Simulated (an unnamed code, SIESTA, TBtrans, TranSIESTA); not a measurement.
# 3 layers of BaO(001) between Ca(100) leads (relaxed at zero bias, lead layers held): electron transport, part 2 of 6

Which level of theory is enough for the transmission of 3 layers of BaO(001) between Ca(100) leads (relaxed at zero bias, lead layers held)? The current runs along the third cell vector; the first and last atoms are layers of the leads.

SIESTA 5.4.2, the unnamed code, TranSIESTA 5.4.2 and TBtrans 5.4.2; PBE, numerical atomic orbitals (DZP), PseudoDojo norm-conserving files converted to PSML; other levels are named step by step (the session's first sound run).

So far. Step 2 (Relaxation with the leads held): The path lists 14 of the run's 15 geometries; the energy of the last one is missing from the table. From the first geometry to the last the energy changes by -0.396 eV.

## 3. The same cell by plane waves

This step: PBE, plane waves with PAW; transmission by layers (unnamed code).

Plane waves have no basis tied to the atoms, so this run checks the orbital bases from outside. It uses PAW potentials and a periodic cell whose end atoms stand for the leads. Level: PBE, plane waves with PAW; transmission by layers.

Input file input.yaml:

```yaml
crystal:
  lattice:
    - [3.9032294321, 0.0, 0.0]
    - [0.0, 3.9032294321, 0.0]
    - [0.0, 0.0, 43.52]
  atoms:
    - { symbol: Ca, position: [0.0, 0.0, 0.0317095588] }
    - { symbol: Ca, position: [0.5000000729, 0.5000000729, 0.0951286765] }
    - { symbol: Ca, position: [0.0, 0.0, 0.1585477941] }
    - { symbol: Ca, position: [0.5000000729, 0.5000000729, 0.2219669118] }
    - { symbol: Ca, position: [6.25e-08, 6.18e-08, 0.2825068843] }
    - { symbol: Ca, position: [0.4999999913, 0.5000000031, 0.3413914736] }
    - { symbol: O, position: [0.5000001012, 0.5000000971, 0.4031314711] }
    - { symbol: Ba, position: [1.522e-07, 1.883e-07, 0.4027809821] }
    - { symbol: O, position: [1.578e-07, 1.346e-07, 0.4683167356] }
    - { symbol: Ba, position: [0.5000000463, 0.5000000562, 0.4682744472] }
    - { symbol: O, position: [0.5000001062, 0.5000001351, 0.5334721339] }
    - { symbol: Ba, position: [1.531e-07, 1.565e-07, 0.5337618365] }
    - { symbol: Ca, position: [0.5000001221, 0.5000001175, 0.595224592] }
    - { symbol: Ca, position: [6.94e-08, 7.57e-08, 0.6546718604] }
    - { symbol: Ca, position: [0.499999961, 0.4999999647, 0.7160704637] }
    - { symbol: Ca, position: [0.0, 0.0, 0.7780330884] }
    - { symbol: Ca, position: [0.5000000729, 0.5000000729, 0.841452206] }
    - { symbol: Ca, position: [0.0, 0.0, 0.9048713237] }
    - { symbol: Ca, position: [0.5000000729, 0.5000000729, 0.9682904414] }
kpoints:
  mp_grid: { grid: [8, 8, 1] }
hamiltonian:
  xc: pbe
scf:
  occupations: { method: fermi_dirac, width: 0.05 }
output:
  transmission: { leads: [[0, 2]], e_range: [-1.0, 1.0], de: 0.04, kmesh: [14, 14] }
  write_potential: true
  write_density: true
  volumetric_format: npy
```

Command:

```bash
$ dft run input.yaml --threads 4 --pin off --max-ram 14336MiB --backend cpu --events-out ev --progress --plain --runs-dir out
```

Numbers of over 12 decimals in the logs are rounded to 6 here.

What it wrote:

```text
Warning: the atoms were moved onto the symmetric positions of the space group found under crystal.symmetry.tolerance 1.0e-5 (fractional; no operation is sought that the atoms, as they stand in a round, miss by more than twice it, and no atom is moved by as much as it), and the run uses the moved positions. Before a round's move an operation carried an atom to 1.17e-6 Å from where it should land, the largest such dist [...]
Engine: dft, aarch64-unknown-linux-gnu
Pseudopotentials: kind: paw
Pseudopotential: Ca, paw, valence charge 10, recommended cutoff 420 eV (normal), Ca.paw
Pseudopotential: O, paw, valence charge 6, recommended cutoff 420 eV (normal), O.paw
Pseudopotential: Ba, paw, valence charge 10, recommended cutoff 420 eV (normal), Ba.paw
Functional definition: PBE
  parameter kappa = 0.804
  parameter beta = 0.066725
  exchange = pbe_x(kappa = kappa, mu = beta*pi^2/3)
  correlation = pbe_c(beta = beta)
Crystal: 19 atoms, lattice volume = 663.036 Å³
Basis set: ecut = 420 eV, 13073 PW (Γ)
Bands: 108, of which v1, the nominal top of the filled ones, is band 89 counted from 1 (88 counted from 0)
Symmetry: 8 space group operations
Space group: P4mm (ITA 99), of the structure as read, at distance tolerance 8.7e-5 Å
k-points: 15 of 64
Non-local potential: Ca, projectors of the file, l = 0: 3, l = 1: 2, l = 2: 2
Non-local potential: O, projectors of the file, l = 0: 2, l = 1: 2, l = 2: 1
Non-local potential: Ba, projectors of the file, l = 0: 3, l = 1: 2, l = 2: 2, l = 3: 2
PAW form: soft (Blöchl's): semilocal exchange-correlation on the pseudo side does not see the compensation charge
PAW one-centre angular grid: Ca, 110 points (default); XC on 64 Gauss nodes
PAW one-centre angular grid: O, 110 points (default); XC on 64 Gauss nodes
PAW one-centre angular grid: Ba, 194 points (default); XC on 64 Gauss nodes
Initial density: superposition of atomic densities (neutral atoms: chi_scale 0, normalization atom), corrected by the library's trained network
Initial wavefunctions: pseudopotential atomic-orbital guess
Functional: x = pbe(κ = 0.804, μ = 0.219515), c = pbe(β = 0.066725)
SCF iter   1: F=—  HF=-43177.716577 eV  |F-HF|=—  |Δ(HF+E_count)|=         —  Δρ=4.76e-3  dr2=4.12e1  ethr=1.77e-3  ⟨swp⟩=14.6  Hψ=9619  notcnv=0  defer=5
preconditioner: auto → Kerker (q_TF=auto, 2.191 Å⁻¹)  [metal: Δε(μ)=0.016 eV  Ē_g=3.159 eV  σ=0.050 eV  W_gap=0.08  n_scr=114 (ndim 8)  ℏωp=9.6 eV  f_vac=0.000  D(μ)=19.87/eV (n_scr^D=152)]
SCF iter   2: F=—  HF=-43177.562787 eV  |F-HF|=—  |Δ(HF+E_count)|=   1.54e-1  Δρ=2.57e-3  dr2=1.32e1  ethr=1.77e-3  ⟨swp⟩=1.1  Hψ=1877  notcnv=0  defer=2
SCF iter   3: F=—  HF=-43177.462767 eV  |F-HF|=—  |Δ(HF+E_count)|=   1.00e-1  Δρ=1.66e-3  dr2=1.14e0  ethr=1.77e-3  ⟨swp⟩=1.2  Hψ=1870  notcnv=0  defer=2
SCF iter   4: F=—  HF=-43177.445872 eV  |F-HF|=—  |Δ(HF+E_count)|=   1.69e-2  Δρ=2.41e-3  dr2=1.09e-1  ethr=6.41e-4  ⟨swp⟩=2.5  Hψ=2407  notcnv=0  defer=5
SCF iter   5: F=—  HF=-43177.437813 eV  |F-HF|=—  |Δ(HF+E_count)|=   8.06e-3  Δρ=6.24e-4  dr2=1.30e-2  ethr=6.11e-5  ⟨swp⟩=2.1  Hψ=2249  notcnv=0  defer=9
SCF iter   6: F=—  HF=-43177.436465 eV  |F-HF|=—  |Δ(HF+E_count)|=   1.35e-3  Δρ=2.23e-4  dr2=2.53e-3  ethr=7.30e-6  ⟨swp⟩=2.1  Hψ=1962  notcnv=0  defer=9
SCF iter   7: F=—  HF=-43177.436396 eV  |F-HF|=—  |Δ(HF+E_count)|=   6.81e-5  Δρ=1.83e-4  dr2=5.76e-4  ethr=1.42e-6  ⟨swp⟩=2.0  Hψ=2034  notcnv=0  defer=9
SCF iter   8: F=—  HF=-43177.436348 eV  |F-HF|=—  |Δ(HF+E_count)|=   4.83e-5  Δρ=1.37e-4  dr2=2.64e-4  ethr=3.24e-7  ⟨swp⟩=2.0  Hψ=2247  notcnv=0  defer=9
SCF iter   9: F=—  HF=-43177.436314 eV  |F-HF|=—  |Δ(HF+E_count)|=   3.42e-5  Δρ=3.14e-5  dr2=3.36e-5  ethr=1.48e-7  ⟨swp⟩=2.0  Hψ=2118  notcnv=0  defer=9
SCF iter  10: F=—  HF=-43177.436621 eV  |F-HF|=—  |Δ(HF+E_count)|=   3.07e-4  Δρ=1.33e-5  dr2=3.82e-5  ethr=1.89e-8  ⟨swp⟩=2.1  Hψ=2297  notcnv=0  defer=9
SCF iter  11: F=—  HF=-43177.436619 eV  |F-HF|=—  |Δ(HF+E_count)|=   1.42e-6  Δρ=4.85e-6  dr2=3.44e-6  ethr=1.89e-8  ⟨swp⟩=1.6  Hψ=1654  notcnv=0  defer=9
SCF iter  12: F=-43177.436619 eV  HF=-43177.436619 eV  |F-HF|=4.66e-8  |Δ(HF+E_count)|=   8.06e-8  Δρ=1.80e-6  dr2=5.92e-8  ethr=5.62e-11  ⟨swp⟩=7.9  Hψ=6697  notcnv=0
SCF 1 converged in 12 iterations: F = -43177.436619 eV  dr2 = 5.92e-8
  greatest PAW one-centre occupation: 0.996 electrons in one spin orbital (limit 2), on the Ca atom at site 14 (counted from 0), in its partial waves of l = 0
transmission: 234 of 2340 steps passed
transmission: 468 of 2340 steps passed
[...]
transmission: 2340 of 2340 steps passed
SCF converged after 12 iterations
Free energy (F): -43177.436619 eV
Harris-Foulkes:  -43177.436619 eV  (|F-HF|=4.66e-8)
Internal energy: -43177.277978 eV  (E = F + TS)
E sigma→0 (E₀):  -43177.357299 eV
Entropy (-TS):   -0.158641 eV (-8.350 meV/atom)
Fermi energy:    6.225255 eV
--- Per-component energies (eV) ---
  E_band       = -2373.952022
  E_kinetic    = 4618.059401
  E_local      = -22050.612531  (includes V_loc(G=0)·N_el)
  E_nonlocal   = 1142.946550
  E_hartree    = 8933.269411
  E_xc         = -2499.170660
  E_vxc        = -2900.410623  (∫ρ·V_xc dr)
  E_paw        = -27307.291191  (= ΣΔE_a)
  E_vpaw       = -1050.504910  (= ΣTr[D̂ρ^β])
  E_aug_tail   = 0.007027  (compensation charges beyond the density's cutoff)
  E_ewald      = -6014.485986
  E_smearing   = -0.158641  (= −TS)
  E_closure    = 0.000000  (closes the sum)
  Σ components = -43177.436619   (vs F -43177.436619, Δ=0.00e0)
--- Band table (eV; the first three rows and the last of 15) ---
  k-point 0: bands = [... 85 lower, 4.8554, 5.1862, 5.5355, 5.7112, 6.2241, 6.5245, 6.8098, 6.8938, ... 15 higher]
  k-point 1: bands = [... 85 lower, 4.9987, 5.3323, 5.6784, 5.8561, 6.5157, 6.6633, 6.8119, 6.8929, ... 15 higher]
  k-point 2: bands = [... 85 lower, 5.3819, 5.7180, 6.0587, 6.2167, 6.5388, 6.5669, 6.6006, 6.6611, ... 15 higher]
  k-point 14: bands = [... 85 lower, 6.1316, 6.1798, 6.2792, 6.3416, 6.3885, 6.4034, 6.8121, 6.8121, ... 15 higher]
--- Transmission ---
  basis      : 137 plane waves across, 65 finite elements along
  points     : 36, standing for a mesh of 14 x 14
  energies   : 51 from -1.000000 to 1.000000 eV about the Fermi level, 0.040000 eV apart; the leads are filled to 0.000000 eV, and channels, transmission and decay are at 0.000000 eV
  crystal 0  : Ca2, at the sites [0, 2], period 5.5200 Å, over 22.08 Å; its Hamiltonian steps by up to 3.8 meV
    offset         : up to 0.0000 Å between an atom of the period and one for which it stands
    channels       : 1.397959e0 a spin
    conductance    : none, the energies end too early or step too widely for 300 K: set another output.transmission.e_range or a lower de, or, where they end at an eighth of basis.ecutwfc, a higher one
    slowest decay  : 0.0481 /Å at (0.2143, 0.0714)
  junction   : crystal 0 to crystal 0, 2.06 to 40.06 Å
    transmission   : 7.260311e-2 a spin
    conductance    : none, the energies end too early or step too widely for 300 K: set another output.transmission.e_range or a lower de, or, where they end at an eighth of basis.ecutwfc, a higher one
```

Elapsed: 5.1 min, on 4 threads of Arm Neoverse V1, shared host; peak memory 2 GiB; 16 min of CPU time.

Numbers from this step:

| Property | Result |
| --- | --- |
| free energy | -43177.4366 eV |
| transmission at the Fermi level | 0.07260 |

One spin. Table of transmission by energy, zero at the Fermi level:

energy (eV), transmission and a bar:
```
   -1.000      0.014 
   -0.920      0.013 
   -0.880      0.014 
   -0.800      0.013 
   -0.720      0.013 
   -0.640      0.014 
   -0.600      0.014 
   -0.520      0.013 
   -0.440      0.016 
   -0.360      0.015 
   -0.320      0.015 
   -0.240      0.013 
   -0.160      0.012 
   -0.120      0.044 ###
   -0.040      0.107 #########
    0.000      0.073 ######
    0.040      0.080 ######
    0.120      0.039 ##
    0.160      0.029 ##
    0.240      0.034 ##
    0.320      0.125 ##########
    0.360      0.128 ###########
    0.440      0.135 ###########
    0.520      0.184 ################
    0.600      0.271 ########################
    0.640      0.256 ######################
    0.720      0.300 ##########################
    0.800      0.296 ##########################
    0.880      0.264 #######################
    0.920      0.331 #############################
    0.960      0.339 ##############################
    1.000      0.293 ##########################
```

One spin. The open channels of the lead by energy, zero at the Fermi level:

energy (eV), open channels of the lead and a bar from the least value:
```
   -1.000       0.98 #######
   -0.960       0.96 ######
   -0.880       0.98 #######
   -0.840       1.03 #########
   -0.800       1.03 #########
   -0.720       1.01 ########
   -0.680       0.96 ######
   -0.640       0.96 ######
   -0.560       1.01 ########
   -0.520       0.94 #####
   -0.440       0.97 ######
   -0.400       0.95 #####
   -0.360       0.95 #####
   -0.280       0.93 #####
   -0.240       0.83 
   -0.200       0.83 
   -0.120       1.05 ##########
   -0.080       1.13 ##############
   -0.040       1.44 ###########################
    0.000       1.40 #########################
    0.040       1.30 #####################
    0.080       1.05 ##########
    0.120       0.97 ######
    0.200       0.97 ######
    0.240       1.00 ########
    0.280       1.00 ########
    0.360       1.24 ##################
    0.400       1.24 ##################
    0.440       1.27 ###################
    0.520       1.41 ##########################
    0.560       1.41 ##########################
    0.640       1.51 ##############################
    0.680       1.40 #########################
    0.720       1.30 #####################
    0.800       1.30 #####################
    0.840       1.46 ############################
    0.880       1.44 ###########################
    0.960       1.44 ###########################
    1.000       1.42 ##########################
```

The transmission at the Fermi level is 0.0726.

## 4. The electrode

This step: PBE, numerical atomic orbitals (DZP), PseudoDojo norm-conserving files converted to PSML; periodic bulk run (SIESTA 5.4.2).

System of this step: principal layer of the lead. The cell holds 4 atoms: 4 Ca. Its edges and angles: a = 3.903 Å, b = 3.903 Å, c = 11.040 Å, α = 90.0°, β = 90.0°, γ = 90.0°. The structure's axis is c.

The half-infinite leads enter through self-energies, which come from the Hamiltonian of one bulk principal layer. This run also gives the lead's Fermi level, to which the junction is matched.

Input file ELEC.fdf:

```
SystemLabel ELEC
NumberOfAtoms 4
NumberOfSpecies 3
%block ChemicalSpeciesLabel
  1 20 Ca
  2 8 O
  3 56 Ba
%endblock ChemicalSpeciesLabel
LatticeConstant 1.0 Ang
%block LatticeVectors
  3.903229 0.000000 0.000000
  0.000000 3.903229 0.000000
  0.000000 0.000000 11.040000
%endblock LatticeVectors
AtomicCoordinatesFormat Ang
%block AtomicCoordinatesAndAtomicSpecies
  0.000000 0.000000 1.380000 1
  1.951615 1.951615 4.140000 1
  0.000000 0.000000 6.900000 1
  1.951615 1.951615 9.660000 1
%endblock AtomicCoordinatesAndAtomicSpecies
XC.Functional GGA
XC.Authors PBE
PAO.BasisSize DZP
PAO.EnergyShift 0.01 Ry
PAO.SplitNorm 0.15
Mesh.Cutoff 300 Ry
ElectronicTemperature 300 K
Spin non-polarized
MaxSCFIterations 200
SCF.MustConverge true
SCF.DM.Tolerance 0.0001
SCF.H.Tolerance 0.001 eV
SCF.Mixer.Method Pulay
SCF.Mixer.Weight 0.05
SCF.Mixer.History 10
WriteMullikenPop 1
%block kgrid.MonkhorstPack
  8 0 0 0.0
  0 8 0 0.0
  0 0 10 0.0
%endblock kgrid.MonkhorstPack
Diag.ParallelOverK true
TS.HS.Save true
TS.DE.Save true
```

Command:

```bash
$ OMP_NUM_THREADS=1 mpirun -n 4 siesta ELEC.fdf > dzp.lead.out
```

What it wrote:

```text
[set-up: chosen lines alone; mixer, timer, moment and ruler lines and repeats of a warning are left out throughout]
                           *  WELCOME TO SIESTA  *
reinit: Reading from file ELEC.fdf
reinit: System Label: ELEC
Semicore shell(s) with  8 electrons included in the valence for Ca
Semicore shell(s) with  8 electrons included in the valence for Ba
%block PAO.Basis                 # Define Basis set
# WARNING: This information might be incomplete!
Ca                    4                    # Species label, number of l-shells
 n=3   0   1                         # n, l, Nzeta
   3.189
   1.000
 n=4   0   2                         # n, l, Nzeta
   8.412      6.393
   1.000      1.000
 n=3   1   1                         # n, l, Nzeta
   3.626
   1.000
 n=4   1   1                         # n, l, Nzeta
   8.412
   1.000
O                     2                    # Species label, number of l-shells
 n=2   0   2                         # n, l, Nzeta
   3.532      2.299
   1.000      1.000
 n=2   1   2 P   1                   # n, l, Nzeta, Polarization, NzetaPol
   4.300      2.782
   1.000      1.000
Ba                    4                    # Species label, number of l-shells
 n=5   0   1                         # n, l, Nzeta
   3.968
   1.000
 n=6   0   2                         # n, l, Nzeta
   9.372      7.261
   1.000      1.000
 n=5   1   1                         # n, l, Nzeta
   4.677
   1.000
 n=6   1   1                         # n, l, Nzeta
   9.372
   1.000
%endblock PAO.Basis
siesta: System type = bulk
initatomlists: Number of atoms, orbitals, and projectors:      4    36    72
redata: Spin configuration                          = none
redata: Mesh Cutoff                                 =   300.0000 Ry
redata: Max. number of SCF Iter                     =      200
Total number of electrons:    40.000000
siesta: k-grid: Number of k-points = 360
Attempting to read DM from file... Failed...
InitMesh: MESH = 48 x 48 x 120 = 276480
InitMesh: Mesh cutoff (required, used) =   300.000   326.532 Ry
[...]
iscf     Eharris(eV)        E_KS(eV)     FreeEng(eV)     dDmax    Ef(eV) dHmax(eV)
   scf:    1    -4199.940988    -4208.191082    -4208.196575  0.452945 -3.006179  2.286814
   scf:    2    -4208.242110    -4208.216678    -4208.222169  0.010411 -3.011480  2.144781
   scf:    3    -4208.542277    -4208.395917    -4208.401301  0.141902 -3.088090  0.026176
   scf:    4    -4208.388856    -4208.392705    -4208.398068  0.019112 -3.102253  0.294069
   scf:    5    -4208.398595    -4208.395935    -4208.401321  0.017819 -3.094034  0.003368
mix: Pulay -- inversion failed, > SVD [rank/size] 2 / 4
   scf:    6    -4208.395936    -4208.395936    -4208.401321  0.000205 -3.093938  0.000046
   scf:    7    -4208.395936    -4208.395936    -4208.401321  0.000002 -3.093937  0.000029
SCF Convergence by DM+H criterion
max |DM_out - DM_in|         :     0.0000023582
max |H_out - H_in|      (eV) :     0.0000292569
SCF cycle converged after 7 iterations
[...]
siesta: E_KS(eV) =            -4208.3959
[...]
Max    0.000001    constrained
[...]
siesta: Final energy (eV):
siesta:  Band Struct. =   -1075.701957
siesta:       Kinetic =    1411.203488
siesta:       Hartree =    1051.393679
siesta:         Edftu =       0.000000
siesta:       Eso     =       0.000000
siesta:    Ext. field =       0.000000
siesta:         Exch. =    -734.808490
siesta:         Corr. =     -53.410387
siesta:     Bulk bias =       0.000000
siesta:   Exch.-corr. =    -788.218877
siesta:  Ion-electron =   -3847.637921
siesta:       Ion-ion =   -2035.136305
siesta:       Ekinion =       0.000000
siesta: D3 dispersion =       0.000000
siesta:         Total =   -4208.395936
siesta:         Fermi =      -3.093937
[...]
WARNING: BASIS_ENTHALPY and BASIS_HARRIS_ENTHALPY files are deprecated. They will be removed in future releases.
[...]
Mulliken Atomic Populations:
Atom #   charge [q] valence [e]  Species
     1    -0.000000   10.000000  Ca
     2     0.000000   10.000000  Ca
     3    -0.000000   10.000000  Ca
     4     0.000000   10.000000  Ca
--------------------
 Total    -0.000000
[...]
Job completed
Job completed
```

Hardware: 4 MPI ranks.

Numbers from this step:

```yaml
free_energy: -4208.4013 eV
fermi_energy: -3.094 eV
orbitals: 36
largest_coupling_past_the_next_principal_layer: 0 eV
```

SIESTA lists orbital radii in bohr. The longest on the lead's atoms, 8.41 bohr, is 4.45 Å, so two such orbitals overlap up to 8.90 Å; the nearest atoms of layers two apart are 14.07 Å apart. The projectors of the pseudopotentials let the Hamiltonian reach a little farther than the overlap.

The open system couples each principal layer to its neighbours alone. The stored Hamiltonian has no element past the next layer.

(Continued in part 3 of 6.)

[Logs are printed without paths, hosts, clocks, repeated set-up lines and the standing remarks that a program may print on its own settings, such as how far it seeks lower states.]

[Hosts, paths, dates, database ids (printed as entryN), source tags and the programs' standing remarks are cut or masked in the printed files.]

[The hand estimate by Mott's formula is printed only where it lies within 25 % of the full integral.]
